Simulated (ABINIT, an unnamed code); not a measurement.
# Lattice dynamics of Tl3Si (Pm-3m) in two programs, part 4 of 5

Aim: the phonon dispersion of Tl3Si (Pm-3m), checked by a second program.

ABINIT 10.8.3; DFT LDA, scalar-relativistic, plane waves, HGH norm-conserving pseudopotentials.

So far. Step 4 (Zone-centre response): The acoustic modes at Γ come out as far as 0.4 cm⁻¹ from zero, where they should vanish, a small numerical error. The lowest optical mode is imaginary, 25i cm⁻¹, an instability at this level and on this k mesh. Step 5 (Modes with the sum rule): The rule moves no optical mode by more than 0.1 cm⁻¹. The relaxed cell has a = 4.474 Å (conventional setting).

The structure was built from a prototype and need not be the compound's stable phase.

### 7. Interpolated phonon bands

anaddb transforms the dynamical matrices to force constants and back along the path; points of the mesh come back as solved, but for the sum rule and, in polar crystals, the LO-TO term at Γ; the rest is interpolation.

anaddb.abi

```
ddb_filepath "all_DDB"
output_file "anaddb.abo"
outdata_prefix "anaddb"
ifcflag 1
ngqpt 2 2 2
nqshft 1
q1shft 0.0 0.0 0.0
asr 1
chneut 0
dipdip 0
dipquad 0
quadquad 0
enunit 0
eivec 0
nph1l 62
qph1l 
    0.0 0.0 0.0 1.0
    0.0 0.05 0.0 1.0
    0.0 0.1 0.0 1.0
    0.0 0.15 0.0 1.0
    0.0 0.2 0.0 1.0
    0.0 0.25 0.0 1.0
    0.0 0.3 0.0 1.0
    0.0 0.35 0.0 1.0
    0.0 0.4 0.0 1.0
    0.0 0.45 0.0 1.0
    0.0 0.5 0.0 1.0
    0.05 0.5 0.0 1.0
    0.1 0.5 0.0 1.0
    0.15 0.5 0.0 1.0
    0.2 0.5 0.0 1.0
    0.25 0.5 0.0 1.0
    0.3 0.5 0.0 1.0
    0.35 0.5 0.0 1.0
    0.4 0.5 0.0 1.0
    0.45 0.5 0.0 1.0
    0.5 0.5 0.0 1.0
    0.45 0.45 0.0 1.0
    0.4 0.4 0.0 1.0
    0.35 0.35 0.0 1.0
    0.3 0.3 0.0 1.0
    0.25 0.25 0.0 1.0
    0.2 0.2 0.0 1.0
    0.15 0.15 0.0 1.0
    0.1 0.1 0.0 1.0
    0.05 0.05 0.0 1.0
    0.0 0.0 0.0 1.0
    0.05 0.05 0.05 1.0
    0.1 0.1 0.1 1.0
    0.15 0.15 0.15 1.0
    0.2 0.2 0.2 1.0
    0.25 0.25 0.25 1.0
    0.3 0.3 0.3 1.0
    0.35 0.35 0.35 1.0
    0.4 0.4 0.4 1.0
    0.45 0.45 0.45 1.0
    0.5 0.5 0.5 1.0
    0.45 0.5 0.45 1.0
    0.4 0.5 0.4 1.0
    0.35 0.5 0.35 1.0
    0.3 0.5 0.3 1.0
    0.25 0.5 0.25 1.0
    0.2 0.5 0.2 1.0
    0.15 0.5 0.15 1.0
    0.1 0.5 0.1 1.0
    0.05 0.5 0.05 1.0
    0.0 0.5 0.0 1.0
    0.5 0.5 0.5 1.0
    0.5 0.5 0.45 1.0
    0.5 0.5 0.4 1.0
    0.5 0.5 0.35 1.0
    0.5 0.5 0.3 1.0
    0.5 0.5 0.25 1.0
    0.5 0.5 0.2 1.0
    0.5 0.5 0.15 1.0
    0.5 0.5 0.1 1.0
    0.5 0.5 0.05 1.0
    0.5 0.5 0.0 1.0
```

mrgddb.in

```
all_DDB
merged
4
dfpt_gammao_DDB
dfpt_qo_DS1_DDB
dfpt_qo_DS2_DDB
dfpt_qo_DS3_DDB
```

Launch:

```
> mrgddb < mrgddb.in > mrgddb.log
> OMP_NUM_THREADS=1 anaddb anaddb.abi > anaddb.log
```

anaddb.abo, the main output file:

```text
[banners, grids, parts of the stress and lines that vanish by symmetry left out]
-outvars_anaddb: echo values of input variables ----------------------

 Flags :
[...]
Phonon wavevector (reduced coordinates) :  0.00000  0.00000  0.00000
 Phonon energies in Hartree :
[...]
Phonon frequencies in cm-1    :
- -2.474922E+01 -2.474922E+01 -2.474922E+01  0.000000E+00  0.000000E+00
-  0.000000E+00  2.714344E+01  2.714344E+01  2.714344E+01  9.111311E+01
-  9.111311E+01  9.111311E+01
[...]
Phonon wavevector (reduced coordinates) :  0.00000  0.05000  0.00000
 Phonon energies in Hartree :
[...]
Phonon frequencies in cm-1    :
- -2.411429E+01 -2.411429E+01 -2.079729E+01  2.955492E+00  2.955492E+00
-  8.014606E+00  2.739585E+01  2.746367E+01  2.746367E+01  9.087279E+01
-  9.087279E+01  9.101602E+01
[...]
Phonon wavevector (reduced coordinates) :  0.00000  0.10000  0.00000
 Phonon energies in Hartree :
[...]
Phonon frequencies in cm-1    :
- -2.227250E+01 -2.227250E+01  4.621689E+00  6.020206E+00  6.020206E+00
-  1.779887E+01  2.811553E+01  2.846745E+01  2.846745E+01  9.015538E+01
-  9.015538E+01  9.074652E+01
[...]
Phonon wavevector (reduced coordinates) :  0.00000  0.15000  0.00000
 Phonon energies in Hartree :
[...]
Phonon frequencies in cm-1    :
- -1.948697E+01 -1.948697E+01  9.295309E+00  9.295309E+00  1.985598E+01
-  2.920116E+01  3.028111E+01  3.028111E+01  3.215897E+01  8.897212E+01
-  8.897212E+01  9.038064E+01
[...]
Phonon wavevector (reduced coordinates) :  0.00000  0.20000  0.00000
 Phonon energies in Hartree :
[...]
Phonon frequencies in cm-1    :
- -1.634989E+01 -1.634989E+01  1.272151E+01  1.272151E+01  2.750700E+01
-  3.051418E+01  3.306164E+01  3.306164E+01  4.489452E+01  8.734424E+01
-  8.734424E+01  9.008507E+01
[...]
Phonon wavevector (reduced coordinates) :  0.00000  0.25000  0.00000
 Phonon energies in Hartree :
[...]
Phonon frequencies in cm-1    :
- -1.354952E+01 -1.354952E+01  1.589179E+01  1.589179E+01  3.190659E+01
-  3.433824E+01  3.681681E+01  3.681681E+01  5.483308E+01  8.530816E+01
-  8.530816E+01  9.017793E+01
  Phonon wavevector (reduced coordinates) :  0.00000  0.30000  0.00000
 Phonon energies in Hartree :
[...]
Phonon frequencies in cm-1    :
- -1.134849E+01 -1.134849E+01  1.839616E+01  1.839616E+01  3.324073E+01
-  4.066482E+01  4.123970E+01  4.123970E+01  6.157968E+01  8.292700E+01
-  8.292700E+01  9.111818E+01
  Phonon wavevector (reduced coordinates) :  0.00000  0.35000  0.00000
 Phonon energies in Hartree :
[...]
Phonon frequencies in cm-1    :
[...]
-  8.031696E+01  9.311113E+01
  Phonon wavevector (reduced coordinates) :  0.00000  0.40000  0.00000
 Phonon energies in Hartree :
[...]
Phonon frequencies in cm-1    :
[...]
-  7.770910E+01  9.555957E+01
  Phonon wavevector (reduced coordinates) :  0.00000  0.45000  0.00000
 Phonon energies in Hartree :
[...]
Phonon frequencies in cm-1    :
[...]
-  7.557575E+01  9.747258E+01
  Phonon wavevector (reduced coordinates) :  0.00000  0.50000  0.00000
 Phonon energies in Hartree :
[...]
Phonon frequencies in cm-1    :
[...]
-  7.469845E+01  9.818047E+01
  Phonon wavevector (reduced coordinates) :  0.05000  0.50000  0.00000
 Phonon energies in Hartree :
[...]
Phonon frequencies in cm-1    :
[...]
-  7.515558E+01  9.794659E+01
  Phonon wavevector (reduced coordinates) :  0.10000  0.50000  0.00000
 Phonon energies in Hartree :
[...]
Phonon frequencies in cm-1    :
[...]
-  7.630805E+01  9.726898E+01
  Phonon wavevector (reduced coordinates) :  0.15000  0.50000  0.00000
 Phonon energies in Hartree :
[...]
Phonon frequencies in cm-1    :
[...]
-  7.777700E+01  9.621722E+01
[...]
-  8.349724E+01  8.826291E+01
  Phonon wavevector (reduced coordinates) :  0.25000  0.25000  0.25000
 Phonon energies in Hartree :
[...]
Phonon frequencies in cm-1    :
[...]
-  4.842029E+01  5.090696E+01  5.090696E+01  7.023746E+01  8.327391E+01
-  8.327391E+01  8.877544E+01
  Phonon wavevector (reduced coordinates) :  0.30000  0.30000  0.30000
 Phonon energies in Hartree :
[...]
Phonon frequencies in cm-1    :
- -1.777873E+01 -1.519427E+01 -1.519427E+01  3.223410E+01  3.223410E+01
-  4.578576E+01  4.740519E+01  4.740519E+01  7.778665E+01  8.465608E+01
-  8.465608E+01  9.110245E+01
  Phonon wavevector (reduced coordinates) :  0.35000  0.35000  0.35000
 Phonon energies in Hartree :
[...]
Phonon frequencies in cm-1    :
- -2.489489E+01 -2.176242E+01 -2.176242E+01  2.385560E+01  2.385560E+01
-  3.558384E+01  4.140096E+01  4.140096E+01  8.279197E+01  8.604174E+01
-  8.604174E+01  9.429490E+01
  Phonon wavevector (reduced coordinates) :  0.40000  0.40000  0.40000
 Phonon energies in Hartree :
[...]
Phonon frequencies in cm-1    :
- -2.976712E+01 -2.781646E+01 -2.781646E+01 -1.099821E+01 -1.099821E+01
[...]
-  8.687005E+01  9.721909E+01
  Phonon wavevector (reduced coordinates) :  0.45000  0.45000  0.45000
 Phonon energies in Hartree :
[...]
Phonon frequencies in cm-1    :
[...]
-  8.726100E+01  9.921658E+01
  Phonon wavevector (reduced coordinates) :  0.50000  0.50000  0.50000
 Phonon energies in Hartree :
[...]
Phonon frequencies in cm-1    :
[...]
Phonon wavevector (reduced coordinates) :  0.50000  0.50000  0.05000
 Phonon energies in Hartree :
[...]
Phonon frequencies in cm-1    :
[...]
-  8.862645E+01  8.862645E+01
  Phonon wavevector (reduced coordinates) :  0.50000  0.50000  0.00000
 Phonon energies in Hartree :
[...]
Phonon frequencies in cm-1    :
- -2.827486E+01  2.892748E+01  2.892748E+01  3.395306E+01  4.678330E+01
-  4.678330E+01  6.229701E+01  6.520360E+01  7.494748E+01  8.438200E+01
-  8.881650E+01  8.881650E+01
-
```

Numbers from this step:

- lowest frequency on the path: -33.70 cm⁻¹

Anaddb. The phonon branches at the labelled points (cm⁻¹):

| point | branch 1 | branch 2 | branch 3 | branch 4 | branch 9 | branch 10 | branch 11 | branch 12 |
| --- | --- | --- | --- | --- | --- | --- | --- | --- |
| Γ | -25 | -25 | -25 | 0 | 27 | 91 | 91 | 91 |
| halfway | -14 | -14 | 16 | 16 | 55 | 85 | 85 | 90 |
| X | -7 | -7 | 22 | 22 | 61 | 75 | 75 | 98 |
| halfway | -14 | 24 | 28 | 34 | 70 | 74 | 81 | 93 |
| M | -28 | 29 | 29 | 34 | 75 | 84 | 89 | 89 |
| halfway | -10 | 22 | 24 | 30 | 66 | 81 | 85 | 87 |
| Γ | -25 | -25 | -25 | 0 | 27 | 91 | 91 | 91 |
| halfway | -9 | -9 | -4 | 34 | 70 | 83 | 83 | 89 |
| R | -34 | -34 | -34 | -32 | 87 | 87 | 87 | 100 |
| halfway | -19 | -6 | -2 | 29 | 78 | 82 | 89 | 90 |
| X | -7 | -7 | 22 | 22 | 61 | 75 | 75 | 98 |
| jump to R | -34 | -34 | -34 | -32 | 87 | 87 | 87 | 100 |
| halfway | -31 | -17 | -17 | 31 | 85 | 87 | 87 | 94 |
| M | -28 | 29 | 29 | 34 | 75 | 84 | 89 | 89 |

The path dips to 34i cm⁻¹.

### 8. Density of states

Sums over the zone need many more wavevectors than were solved, so the interpolation is sampled on a dense mesh.

anaddb.abi

```
ddb_filepath "all_DDB"
output_file "anaddb.abo"
outdata_prefix "anaddb"
ifcflag 1
ngqpt 2 2 2
nqshft 1
q1shft 0.0 0.0 0.0
asr 1
chneut 0
dipdip 0
dipquad 0
quadquad 0
prtdos 2
ng2qpt 10 10 10
dosdeltae 4.5563e-06
ntemper 11
temperinc 100.0
tempermin 0.0
```

Launch:

```
> OMP_NUM_THREADS=1 anaddb anaddb.abi > anaddb.log
```

anaddb.abo, the main output file:

```text
-outvars_anaddb: echo values of input variables ----------------------

 Flags :
     ifcflag         1
 Miscellaneous information :
         asr         1
      chneut         0
 Interatomic Force Constants Inputs :
      dipdip         0
     dipquad         0
    quadquad         0
      ifcana         0
      ifcout         0
 Description of grid 1 :
        brav         1
       ngqpt         2         2         2
      nqshft         1
      q1shft
                     0.00000000E+00  0.00000000E+00  0.00000000E+00
 Phonon DOS information :
   dosdeltae  4.55630000E-06
    dossmear  4.55633525E-06
 Description of grid 2 (Fourier interp. or BZ sampling):
      ng2qpt        10        10        10
      ngrids         4
      q2shft         0.00000000E+00  0.00000000E+00  0.00000000E+00

================================================================================

 read the DDB information and perform some checks

  ==== Info on the Cryst% object ====
 Real(R)+Recip(G) space primitive vectors, cartesian coordinates (Bohr,Bohr^-1):
 R(1)=  8.4552776  0.0000000  0.0000000  G(1)=  0.1182693  0.0000000  0.0000000
 R(2)=  0.0000000  8.4552776  0.0000000  G(2)=  0.0000000  0.1182693  0.0000000
 R(3)=  0.0000000  0.0000000  8.4552776  G(3)=  0.0000000  0.0000000  0.1182693
 Unit cell volume ucvol=  6.0448233E+02 bohr^3
 Angles (23,13,12)=  9.00000000E+01  9.00000000E+01  9.00000000E+01 degrees
 Time-reversal symmetry is present
 Reduced atomic positions [iatom, xred, symbol]:
    1)    0.0000000  0.0000000  0.0000000  Si
    2)    0.0000000  0.5000000  0.5000000  Tl
    3)    0.5000000  0.0000000  0.5000000  Tl
    4)    0.5000000  0.5000000  0.0000000  Tl

 DDB file with 4 blocks has been read.

================================================================================

 Calculation of the interatomic forces

       Homogeneous q point set in the B.Z.
 Grid q points  :        8
  1)   0.00000000E+00  0.00000000E+00  0.00000000E+00
  2)   5.00000000E-01  0.00000000E+00  0.00000000E+00
  3)   0.00000000E+00  5.00000000E-01  0.00000000E+00
  4)   5.00000000E-01  5.00000000E-01  0.00000000E+00
  5)   0.00000000E+00  0.00000000E+00  5.00000000E-01
  6)   5.00000000E-01  0.00000000E+00  5.00000000E-01
  7)   0.00000000E+00  5.00000000E-01  5.00000000E-01
  8)   5.00000000E-01  5.00000000E-01  5.00000000E-01

 The interatomic forces have been obtained

================================================================================

 Calculation of phonon density of states

 Average speed of sound partial sums:     0.6507024051E-03 (at units)
-                                   =           1.4235 [km/s]

 Debye frequency from partial sums:     0.2999656534E-03 (Ha)
-                                 =     0.1973679186E+01 (THz)
-Debye temperature from partial sums:     0.9472166164E+02 (K)

 Average speed of sound:     0.2371443496E-04 (at units)
-                      =           0.0519 [km/s]

 Debye frequency from DOS:     0.1093205730E-04 (Ha)
-                        =     0.7192948163E-01 (THz)
-Debye temperature from DOS:     0.3452070665E+01 (K)

-
```

Read from the output:

* share of modes beyond 3i cm⁻¹ on the dense interpolated mesh: 0.0894

The phonon density of states has structure finer than the step of the table below, so its rows give means over 10 cm⁻¹, whole bins alone (the curve runs from -63.7 to 130 cm⁻¹). Peaks (cm⁻¹: height): 21.3: 0.161, 37.3: 0.172, 45.3: 0.173, 64.3: 0.105, 86.3: 0.276.

Tetrahedra. Table of phonon density of states by wavenumber; means over each step:

| wavenumber (cm⁻¹) | phonon density of states (1/cm⁻¹/cell) |
| --- | --- |
| -40 | 0 |
| -30 | 0.0240 |
| -20 | 0.0404 |
| -10 | 0.0346 |
| 0 | 0.0415 |
| 10 | 0.0670 |
| 20 | 0.117 |
| 30 | 0.143 |
| 40 | 0.148 |
| 50 | 0.120 |
| 60 | 0.0817 |
| 70 | 0.0594 |
| 80 | 0.141 |
| 90 | 0.168 |
| 100 | 0.00856 |
| 110 | 0 |

(Part 4 of 5 ends here.)

[Host names and launcher messages were left out of these logs when they were recorded.]

[Logs are printed without paths, hosts, clocks, repeated set-up lines and the standing remarks that a program may print on its own settings, such as how far it seeks lower states.]

[Hosts, paths, dates, database ids (printed as entryN), source tags and the programs' standing remarks are cut or masked in the printed files.]
